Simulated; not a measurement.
# Simulated STM of 1T-CoClI, 2 layers, AA, part 2 of 5

What would an STM show on 1T-CoClI, 2 layers, AA at several biases?

Plane-wave DFT, r2SCAN-D4, built-in PAW (the session's first sound run).

So far. Step 2 (Relaxing the slab): The lattice constant a goes from 3.585 to 3.810 Å.

**3. Images and spectra**

This step: plane-wave DFT, r2SCAN-D4, built-in PAW; Tersoff-Hamann images.

In the Tersoff-Hamann model the current follows the density of the states between the Fermi level and the bias, at the tip's place. That density is a faint tail, so the mesh is dense, empty bands are added and converged tightly, and narrow windows give the spectrum.

The cell differs from the one that the last finished run ended in (c 47.359 → 26.077 Å).

Contents of input.yaml:

```yaml
crystal:
  lattice:
    - [3.8104968541, 0.0, 0.0]
    - [-1.905248427, 3.2999870767, 0.0]
    - [0.0, 0.0, 26.0768456913]
  atoms:
    - { symbol: I, position: [0.6666666667, 0.3333333333, 0.3259596694], spin: 0.17 }
    - { symbol: Co, position: [0.0, 0.0, 0.3896969245], spin: 2.54 }
    - { symbol: Cl, position: [0.3333333333, 0.6666666667, 0.4349824617], spin: 0.12 }
    - { symbol: I, position: [0.6666666667, 0.3333333333, 0.5648431412], spin: -0.17 }
    - { symbol: Co, position: [0.0, 0.0, 0.6285468759], spin: -2.54 }
    - { symbol: Cl, position: [0.3333333333, 0.6666666667, 0.6740403306], spin: -0.12 }
magnetization:
  spin_polarized: true
kpoints:
  mp_grid: { grid: [18, 18, 1] }
hamiltonian:
  xc: r2scan
  dispersion: d4
scf:
  occupations: { method: fermi_dirac, width: 0.05 }
  convergence: { dr2_threshold: 1.0e-09 }
  n_extra_bands: 13
efield:
  axis: 3
  dipole_correction: true
  ramp_position: 0.97
  ramp_width: 0.06
output:
  band_densities:
    - { e_range: [-1.0, 0] }
    - { e_range: [-1.5, 0] }
    - { e_range: [-2.5, 0] }
    - { e_range: [0, 1.0] }
    - { e_range: [0, 1.5] }
    - { e_range: [0, 2.5] }
    - { e_range: [-3.0, -2.8] }
    - { e_range: [-2.8, -2.6] }
    - { e_range: [-2.6, -2.4] }
    - { e_range: [-2.4, -2.2] }
    - { e_range: [-2.2, -2.0] }
    - { e_range: [-2.0, -1.8] }
    - { e_range: [-1.8, -1.6] }
    - { e_range: [-1.6, -1.4] }
    - { e_range: [-1.4, -1.2] }
    - { e_range: [-1.2, -1.0] }
    - { e_range: [-1.0, -0.8] }
    - { e_range: [-0.8, -0.6] }
    - { e_range: [-0.6, -0.4] }
    - { e_range: [-0.4, -0.2] }
    - { e_range: [-0.2, 0.0] }
    - { e_range: [0.0, 0.2] }
    - { e_range: [0.2, 0.4] }
    - { e_range: [0.4, 0.6] }
    - { e_range: [0.6, 0.8] }
    - { e_range: [0.8, 1.0] }
    - { e_range: [1.0, 1.2] }
    - { e_range: [1.2, 1.4] }
    - { e_range: [1.4, 1.6] }
    - { e_range: [1.6, 1.8] }
    - { e_range: [1.8, 2.0] }
    - { e_range: [2.0, 2.2] }
    - { e_range: [2.2, 2.4] }
    - { e_range: [2.4, 2.6] }
    - { e_range: [2.6, 2.8] }
    - { e_range: [2.8, 3.0] }
  band_residual_tolerance: 0.0001
  dos: { projected: true, e_range: [-5, 4] }
  write_potential: true
  write_density: true
  volumetric_format: npy
```

Launch:

```
$ dft run input.yaml --threads 4 --pin off --max-ram 12288MiB --backend cpu --events-out ev --progress --plain --runs-dir out
```

Numbers of over 12 decimals in the logs are rounded to 6 here.

The program printed:

```text
[...]
Crystal: 6 atoms, lattice volume = 327.906 Å³
Basis set: ecut = 500 eV, 8201 PW (Γ), exchange–correlation on 120×120×768 points (64 copies of the dense FFT grid, shifted against one another)
Bands: 54, of which v1, the nominal top of the filled ones, is band 41 counted from 1 (40 counted from 0)
Symmetry: 6 space group operations
k-points: 37 of 324 (time reversal used)
[...]
Starting moments: Σ|m| = 5.66 μB on 6 of 6 sites
[...]
SCF iter   1: F=—  HF=-27486.768512 eV  |F-HF|=—  |Δ(HF+E_count)|=         —  Δρ=1.76e-2 (↑1.76e-2 ↓1.76e-2)  dr2=1.02e0  dr2_τ=4.10e-2  dr2_m=5.79e-1  M=0.001 μB ∫|m|=5.979 μB  β_m=0.30  ethr=1.34e-3  p=0.000 e·Å  D=2.42e-7 V/Å  ΔV_dip=-0.00 eV  dr2_dipole=1.31e-1  V_vac-E_F(+/−)=5.79/5.79 eV  ⟨swp⟩=3.8  Hψ=28922  notcnv=0
[...]
efield: sawtooth ramp at fractional position 0.9700 (set: `efield.ramp_position`, or a place that a band, a saddle search or an elastic batch's reference lends), width 0.0600; the density the first Hamiltonian is built on has a dipole p = 0.000 e·Å; the dipole correction subtracts the counter field D = 2.42e-7 V/Å, which shifts the + side's vacuum level by -0.00 eV against the − side's; the planar-averaged density in the ramp window peaks in size at 1.8e-6 e/Å³
[...]
SCF iter   2: F=—  HF=-27487.014559 eV  |F-HF|=—  |Δ(HF+E_count)|=   2.46e-1  Δρ=1.25e-2 (↑1.24e-2 ↓1.25e-2)  dr2=3.37e-1  dr2_τ=3.08e-2  dr2_m=2.93e-1  M=-0.010 μB ∫|m|=5.988 μB  β_m=0.30  ethr=1.24e-3  p=-0.020 e·Å  D=-1.12e-2 V/Å  ΔV_dip=0.29 eV  dr2_dipole=8.15e-4  V_vac-E_F(+/−)=5.59/5.30 eV  ⟨swp⟩=3.1  Hψ=7219  notcnv=0  defer=308  κ⁻¹=1.0e0(r=1)
[...]
SCF iter  22: F=-27490.097702 eV  HF=-27490.097702 eV  |F-HF|=4.73e-11  |Δ(HF+E_count)|=  8.37e-10  Δρ=6.01e-8 (↑4.25e-8 ↓6.01e-8)  dr2=2.93e-11  dr2_τ=1.66e-13  dr2_m=2.16e-12  M=-0.000 μB ∫|m|=6.104 μB  ethr=1.00e-12  p=-0.059 e·Å  D=-3.25e-2 V/Å  ΔV_dip=0.85 eV  dr2_dipole=8.81e-13  V_vac-E_F(+/−)=5.92/5.07 eV  ⟨swp⟩=8.5  Hψ=12430  notcnv=0
SCF 1 converged in 22 iterations: F = -27490.097702 eV  dr2 = 2.93e-11
[...]
Symmetry: 2 space group operations
k-points: 91 of 324 (time reversal used)
[...]
SCF iter   1: F=—  HF=-27490.097702 eV  |F-HF|=—  |Δ(HF+E_count)|=         —  Δρ=3.00e-7 (↑2.99e-7 ↓3.00e-7)  dr2=2.99e-10  dr2_τ=8.68e-12  dr2_m=1.28e-10  M=-0.000 μB ∫|m|=6.104 μB  ethr=1.00e-12  p=-0.059 e·Å  D=-3.25e-2 V/Å  ΔV_dip=0.85 eV  dr2_dipole=8.84e-13  V_vac-E_F(+/−)=5.92/5.07 eV  ⟨swp⟩=1.8  Hψ=42477  notcnv=0
efield: sawtooth ramp at fractional position 0.9700 (kept from the solve that this one continues, or follows in the run), width 0.0600; the density the first Hamiltonian is built on has a dipole p = -0.059 e·Å; the dipole correction subtracts the counter field D = -3.25e-2 V/Å, which shifts the + side's vacuum level by +0.85 eV against the − side's; the planar-averaged density in the ramp window peaks in size at 8.1e-7 e/Å³
[...]
an SCF along what the orbitals of the run's state read of its open shells (or to have them read: on a GPU, or by another smearing), with 4 of the crystal's symmetry operations given up (91 k-points in place of 37), reached no lower state that the run goes on to. This is no proof of a minimum
[...]
this state was not tested for a lower state beside it, because the mixer in use, unlike msr1, does not test its closes by its own steps (another_mixer; see scf.mixing.algorithm and scf.lower_state_search)
SCF converged after 22 iterations
[...]
Magnetization: -0.0000 μB (41.0000 up, 41.0000 down)
Absolute magnetization: 6.1003 μB (∫|ρ↑−ρ↓|, with the PAW one-centre terms)
[...]
Per-site moments (μB) at R_I (Å): [(0.169505, 1.137366), (2.541597, 1.029970), (0.120965, 1.029970), (-0.166875, 1.137148), (-2.544397, 1.031030), (-0.122211, 1.031030)]
Free energy (F): -27490.097702 eV
[...]
Internal energy: -27490.097133 eV  (E = F + TS)
E sigma→0 (E₀):  -27490.097418 eV
Entropy (-TS):   -0.000569 eV (-0.095 meV/atom)
Fermi energy:    0.368971 eV
Dipole field:    D = -0.032489 V/Å  (p = -0.058875 e·Å, saw-weighted, corrected)
Work function:   Φ+ = 5.9218 eV   Φ− = 5.0745 eV
Levels:          The Fermi level and band energies are counted from a zero that moves with the ramp; work functions are not
[...]
--- Band table (eV; the first three rows and the last of 74) ---
  k-point 0 ↑: bands = [... 37 lower, -0.4793, -0.4793, -0.1884, -0.1884, 1.1447, 2.4039, 2.4039, 3.5746, ... 9 higher]
  k-point 1 ↑: bands = [... 37 lower, -0.5938, -0.4682, -0.3545, -0.2182, 1.1714, 2.3196, 2.3826, 3.6806, ... 9 higher]
  k-point 2 ↑: bands = [... 37 lower, -0.8122, -0.7719, -0.4431, -0.2976, 1.2200, 2.1380, 2.3267, 3.9630, ... 9 higher]
  k-point 36 ↓: bands = [... 37 lower, -1.4508, -1.1453, -0.9693, -0.6845, 0.6444, 1.3049, 1.7509, 4.7774, ... 9 higher]
--- Band densities, each state counted as filled ---
  window                                       electrons  max residual (eV)  cut levels
  e_range: [-1, 0]                   1.250000 + 0.682099             1.2e-6           0
  e_range: [-1.5, 0]                 2.891975 + 2.756173             1.3e-6           0
  e_range: [-2.5, 0]                 5.885802 + 5.743827             1.6e-6           0
  e_range: [0, 1]                    1.000000 + 1.209877             2.7e-5           0
  e_range: [0, 1.5]                  1.413580 + 2.919753             2.7e-5           0
  e_range: [0, 2.5]                  3.000000 + 3.000000             3.7e-5           0
  e_range: [-3, -2.8]                0.719136 + 0.746914             1.3e-6           0
  e_range: [-2.8, -2.6]              0.783951 + 1.472222             1.5e-6           0
  e_range: [-2.6, -2.4]              0.358025 + 1.024691             1.5e-6           0
  e_range: [-2.4, -2.2]              0.709877 + 0.666667             1.6e-6           0
  e_range: [-2.2, -2]                0.611111 + 0.398148             1.5e-6           0
  e_range: [-2, -1.8]                0.762346 + 0.049383             1.6e-6           0
  e_range: [-1.8, -1.6]              0.453704 + 0.861111             1.3e-6           0
  e_range: [-1.6, -1.4]              0.419753 + 0.728395             1.0e-6           0
  e_range: [-1.4, -1.2]              0.861111 + 0.947531             9.7e-7           0
  e_range: [-1.2, -1]                0.570988 + 0.774691             1.3e-6           0
  e_range: [-1, -0.8]                0.716049 + 0.166667             1.2e-6           0
  e_range: [-0.8, -0.6]              0.509259 + 0.287037             1.2e-6           0
  e_range: [-0.6, -0.4]              0.024691 + 0.092593             1.2e-6           0
  e_range: [-0.4, -0.2]              0.000000 + 0.111111             1.2e-6           0
  e_range: [-0.2, 0]                 0.000000 + 0.024691             1.2e-6           0
  e_range: [0, 0.2]                  0.000000 + 0.000000                  -           0
  e_range: [0.2, 0.4]                0.000000 + 0.555556             1.8e-6           0
  e_range: [0.4, 0.6]                0.000000 + 0.444444             1.4e-6           0
  e_range: [0.6, 0.8]                0.537037 + 0.000000             2.7e-5           0
  e_range: [0.8, 1]                  0.462963 + 0.209877             2.4e-5           0
  e_range: [1, 1.2]                  0.000000 + 0.574074             2.4e-5           0
  e_range: [1.2, 1.4]                0.172840 + 0.913580             2.2e-5           0
  e_range: [1.4, 1.6]                0.555556 + 0.277778             3.7e-5           0
  e_range: [1.6, 1.8]                0.969136 + 0.024691             3.4e-5           0
  e_range: [1.8, 2]                  0.277778 + 0.000000             1.3e-5           0
  e_range: [2, 2.2]                  0.024691 + 0.000000             3.3e-6           0
  e_range: [2.2, 2.4]                0.000000 + 0.000000                  -           0
  e_range: [2.4, 2.6]                0.000000 + 0.000000                  -           0
  e_range: [2.6, 2.8]                0.000000 + 0.000000                  -           0
  e_range: [2.8, 3]                  0.000000 + 0.000000                  -           0
```

Elapsed: 5.6 min, on 4 threads of Arm Neoverse V1, shared host; peak memory 5.9 GiB; 22 min of CPU time.

The column dr2 measures how far the density is from self-consistency, as an energy; F and HF (Harris–Foulkes) agree once it is small.

Numbers from this step:

- energy at zero smearing: -27490.0974 eV
- site moments: 0.1695, 2.542, 0.1210, -0.1669, -2.544, -0.1222 μB
- dipole along the normal: -0.05887 e·Å
- decay constant at -1 V: 1.453 Å⁻¹
- decay constant at -1.5 V: 1.554 Å⁻¹
- decay constant at -2.5 V: 1.535 Å⁻¹
- decay constant at +1 V: 1.269 Å⁻¹
- decay constant at +1.5 V: 1.302 Å⁻¹
- decay constant at +2.5 V: 1.225 Å⁻¹
- step between the vacuum levels: 0.8472 eV

Tip height over the top atom over a1 and a2. Constant current at the density 4.635e-07 e/Å^3, sample bias +1.5 V.

Values in Å, 12 rows by 16 columns, each cell a mean:
```
3.85 3.87 3.91 3.96 4.00 4.03 4.05 4.06 4.06 4.05 4.02 3.98 3.94 3.90 3.86 3.84
3.89 3.93 3.97 4.02 4.05 4.08 4.09 4.10 4.08 4.06 4.03 3.98 3.94 3.90 3.87 3.87
3.94 3.99 4.03 4.07 4.10 4.12 4.12 4.12 4.10 4.07 4.03 3.98 3.94 3.91 3.90 3.91
3.99 4.03 4.07 4.10 4.12 4.13 4.13 4.12 4.09 4.06 4.02 3.98 3.95 3.93 3.93 3.96
4.03 4.06 4.09 4.12 4.13 4.13 4.12 4.10 4.07 4.04 4.00 3.97 3.95 3.95 3.97 3.99
4.04 4.07 4.09 4.11 4.11 4.11 4.09 4.07 4.04 4.01 3.99 3.97 3.96 3.97 3.99 4.01
4.04 4.06 4.07 4.08 4.07 4.06 4.05 4.03 4.01 3.99 3.97 3.96 3.96 3.98 3.99 4.02
4.01 4.02 4.03 4.03 4.02 4.01 4.00 3.99 3.98 3.97 3.96 3.96 3.97 3.97 3.99 4.00
3.96 3.97 3.97 3.97 3.97 3.96 3.96 3.96 3.96 3.96 3.96 3.96 3.96 3.96 3.96 3.96
3.91 3.91 3.91 3.92 3.92 3.94 3.95 3.96 3.97 3.97 3.97 3.96 3.95 3.94 3.93 3.92
3.86 3.86 3.87 3.89 3.92 3.94 3.97 3.98 3.99 3.99 3.99 3.97 3.95 3.92 3.89 3.87
3.84 3.85 3.87 3.91 3.94 3.98 4.00 4.02 4.03 4.02 4.00 3.98 3.94 3.90 3.87 3.85
```
Columns: a1 from 0 to 0.967; rows upwards: a2 from 0 to 0.967.

Tip height over the top atom over a1 and a2. Constant current at the density 9.536e-05 e/Å^3, sample bias +2.5 V, tip polarisation 0.4 along the up spin.

Values in Å, 12 rows by 16 columns, each cell a mean:
```
2.33 2.36 2.40 2.45 2.50 2.55 2.58 2.59 2.59 2.57 2.53 2.48 2.43 2.38 2.34 2.32
2.37 2.42 2.48 2.53 2.58 2.62 2.64 2.64 2.63 2.59 2.55 2.49 2.43 2.38 2.35 2.34
2.43 2.49 2.55 2.61 2.65 2.67 2.68 2.67 2.64 2.60 2.55 2.49 2.42 2.38 2.36 2.38
2.49 2.55 2.61 2.65 2.68 2.69 2.69 2.67 2.64 2.59 2.53 2.46 2.41 2.38 2.38 2.43
2.54 2.59 2.64 2.67 2.69 2.69 2.68 2.65 2.60 2.55 2.49 2.43 2.39 2.38 2.42 2.47
2.55 2.60 2.64 2.66 2.67 2.66 2.64 2.60 2.55 2.49 2.44 2.39 2.37 2.39 2.44 2.50
2.55 2.58 2.61 2.62 2.61 2.60 2.57 2.53 2.48 2.42 2.38 2.36 2.36 2.40 2.45 2.50
2.51 2.54 2.55 2.55 2.54 2.52 2.49 2.45 2.41 2.37 2.35 2.34 2.36 2.40 2.44 2.48
2.45 2.47 2.47 2.46 2.45 2.43 2.41 2.39 2.37 2.35 2.35 2.35 2.37 2.39 2.41 2.43
2.39 2.40 2.40 2.39 2.39 2.38 2.38 2.38 2.38 2.38 2.38 2.38 2.38 2.38 2.38 2.39
2.34 2.34 2.35 2.36 2.37 2.39 2.42 2.44 2.45 2.45 2.44 2.42 2.40 2.38 2.36 2.35
2.32 2.33 2.35 2.38 2.42 2.46 2.49 2.51 2.52 2.51 2.49 2.46 2.42 2.38 2.35 2.33
```
Columns: a1 from 0 to 0.967; rows upwards: a2 from 0 to 0.967.

Tip height over the top atom over a1 and a2. Constant current at the density 2.277e-06 e/Å^3, sample bias +2.5 V, tip polarisation 0.4 along the up spin.

Values in Å, 12 rows by 16 columns, each cell a mean:
```
3.95 3.96 3.97 3.99 4.00 4.02 4.03 4.03 4.03 4.02 4.01 4.00 3.98 3.97 3.95 3.95
3.96 3.98 4.00 4.01 4.03 4.04 4.05 4.05 4.05 4.04 4.02 4.00 3.98 3.97 3.96 3.95
3.98 4.00 4.02 4.04 4.06 4.07 4.07 4.07 4.05 4.04 4.02 4.00 3.98 3.97 3.96 3.97
4.00 4.02 4.04 4.06 4.07 4.08 4.07 4.07 4.05 4.03 4.01 3.99 3.98 3.97 3.97 3.98
4.01 4.03 4.05 4.07 4.07 4.07 4.07 4.06 4.04 4.02 4.00 3.98 3.97 3.97 3.98 3.99
4.02 4.04 4.05 4.06 4.06 4.06 4.05 4.04 4.02 4.00 3.98 3.97 3.97 3.97 3.98 4.00
4.02 4.03 4.04 4.04 4.04 4.04 4.03 4.01 3.99 3.98 3.97 3.96 3.96 3.97 3.99 4.00
4.01 4.01 4.02 4.02 4.02 4.01 4.00 3.99 3.98 3.97 3.96 3.96 3.96 3.97 3.98 4.00
3.99 3.99 3.99 3.99 3.99 3.98 3.98 3.97 3.97 3.96 3.96 3.96 3.97 3.97 3.98 3.98
3.97 3.97 3.97 3.97 3.97 3.97 3.97 3.97 3.97 3.97 3.97 3.97 3.97 3.97 3.97 3.97
3.95 3.95 3.96 3.96 3.97 3.97 3.98 3.98 3.99 3.99 3.98 3.98 3.97 3.97 3.96 3.96
3.95 3.95 3.96 3.97 3.98 3.99 4.00 4.01 4.01 4.01 4.00 3.99 3.98 3.97 3.96 3.95
```
Columns: a1 from 0 to 0.967; rows upwards: a2 from 0 to 0.967.

Tip height over the top atom over a1 and a2. Constant current at the density 6.760e-08 e/Å^3, sample bias -1 V.

Ten even steps from '_' (3.93 Å) to '@' (4.07 Å), each cell a mean:
```
______..::::--==++++****##########******++====--::....______
____..::--====++****######%%%%########**++++==--::....______
....::--==++++**####%%%%%%%%%%%%%%####****++==--::......____
::::--==++**####%%%%%%@@@@@@@@%%%%%%##****++==--::::........
----==++**####%%%%@@@@@@@@@@@@@@%%%%##****++==--::::....::::
====++**##%%%%@@@@@@@@@@@@@@@@@@%%%%##**++====--::::::::::--
==++**##%%%%@@@@@@@@@@@@@@@@@@%%%%####**++==----::::::::--==
++**####%%%%@@@@@@@@@@@@@@@@@@%%%%##**++++==----::::----====
****##%%%%@@@@@@@@@@@@@@@@@@%%%%##****++==----::::::----==++
**####%%%%@@@@@@@@@@@@@@%%%%%%##****++==----::::::----====++
**####%%%%%%@@@@@@@@%%%%%%####****++==----::::::::----==++++
**######%%%%%%%%%%%%%%####****++====----::::::::::----==++++
****##################****++++====--::::::::::::::----==++++
++********************++++====----::::::......::::----====++
++++++++++++++++++++++====------::::::......::::::----======
======================------::::::::::....::::::::--------==
------------------------::::::::::::::::::::::::::::--------
::::::::::::::::::::::::::::::::::::::::::::::::::::::::::::
..............::::::::--------------------------::::::::....
________......::::::------================------::::::....__
__________....::----======++++++++++++++====----::::....____
________....::----==++++++**********++++++====--::::..______
```
Columns: a1 from 0 to 0.967; rows upwards: a2 from 0 to 0.967.

Density over a1 and a2. Constant height 4 Å over the top atom, sample bias +1 V.

Values in units of 1e-7 e/Å³, 12 rows by 16 columns, each cell a mean:
```
2.3 2.4 2.5 2.7 3.0 3.2 3.4 3.4 3.4 3.3 3.1 2.9 2.6 2.4 2.3 2.2
2.4 2.6 2.8 3.1 3.4 3.7 3.8 3.8 3.7 3.5 3.2 2.9 2.6 2.4 2.3 2.3
2.6 2.9 3.2 3.6 3.9 4.1 4.2 4.1 3.9 3.5 3.2 2.9 2.6 2.4 2.4 2.5
2.9 3.2 3.6 3.9 4.2 4.3 4.3 4.1 3.8 3.4 3.1 2.8 2.6 2.5 2.5 2.6
3.1 3.5 3.8 4.1 4.3 4.3 4.2 3.9 3.5 3.2 2.9 2.6 2.5 2.5 2.6 2.8
3.2 3.5 3.8 4.0 4.1 4.0 3.8 3.5 3.2 2.9 2.7 2.5 2.5 2.5 2.7 2.9
3.2 3.4 3.6 3.6 3.6 3.5 3.3 3.1 2.8 2.6 2.5 2.4 2.5 2.5 2.7 2.9
3.0 3.1 3.2 3.2 3.2 3.0 2.9 2.7 2.6 2.5 2.4 2.4 2.4 2.5 2.7 2.8
2.7 2.8 2.8 2.8 2.7 2.7 2.6 2.5 2.5 2.4 2.4 2.4 2.5 2.5 2.6 2.7
2.5 2.5 2.5 2.5 2.5 2.5 2.5 2.5 2.5 2.5 2.5 2.5 2.5 2.5 2.5 2.5
2.3 2.3 2.3 2.4 2.4 2.5 2.6 2.7 2.7 2.7 2.7 2.6 2.5 2.5 2.4 2.3
2.2 2.3 2.3 2.5 2.6 2.8 2.9 3.0 3.0 3.0 2.9 2.7 2.6 2.4 2.3 2.3
```
Columns: a1 from 0 to 0.967; rows upwards: a2 from 0 to 0.967.

Table of local density of states 4 A over the top atom by energy, zero at the Fermi level of the run, which the smearing sets inside the gap; values in e/(Å³ eV):

```
energy (eV)  mean over the cell  over Cl (atom 6)  over Co (atom 5)  over I (atom 4)
      -2.90              3.3e-7            7.4e-7            1.3e-7           1.6e-7
      -2.70              7.1e-7            1.3e-6            4.3e-7           4.5e-7
      -2.30              1.2e-6            2.0e-6            7.4e-7           8.3e-7
      -2.10              2.1e-6            3.3e-6            1.5e-6           1.6e-6
      -1.70              4.7e-7            8.0e-7            3.2e-7           3.2e-7
      -1.50              9.0e-7            1.4e-6            7.2e-7           6.0e-7
      -1.10              3.2e-7            4.9e-7            1.9e-7           2.8e-7
      -0.90              1.7e-7            2.4e-7            1.4e-7           1.4e-7
      -0.50              3.7e-8            3.5e-8            3.6e-8           3.8e-8
      -0.30              1.8e-8            1.7e-8            1.7e-8           1.9e-8
      -0.10             4.1e-11          -1.5e-19           2.5e-19          5.8e-19
       0.30              2.0e-9            2.8e-9            1.8e-9           1.4e-9
       0.50              3.9e-9            4.7e-9            3.6e-9           3.6e-9
       0.90              1.2e-6            1.9e-6            8.2e-7           1.0e-6
       1.10              1.0e-8            1.3e-8            9.3e-9           7.9e-9
       1.50              2.7e-6            2.9e-6            2.5e-6           2.8e-6
       1.70              3.2e-6            3.8e-6            3.1e-6           2.7e-6
       2.10             5.1e-10           1.1e-19          -5.1e-19          7.7e-20
       2.30                   0                 0                 0                0
       2.70                   0                 0                 0                0
       2.90                   0                 0                 0                0
```

(Continued in part 3 of 5.)

[Logs are printed without paths, hosts, clocks, repeated set-up lines and the standing remarks that a program may print on its own settings, such as how far it seeks lower states.]

[Hosts, paths, dates, database ids (printed as entryN), source tags and the programs' standing remarks are cut or masked in the printed files.]
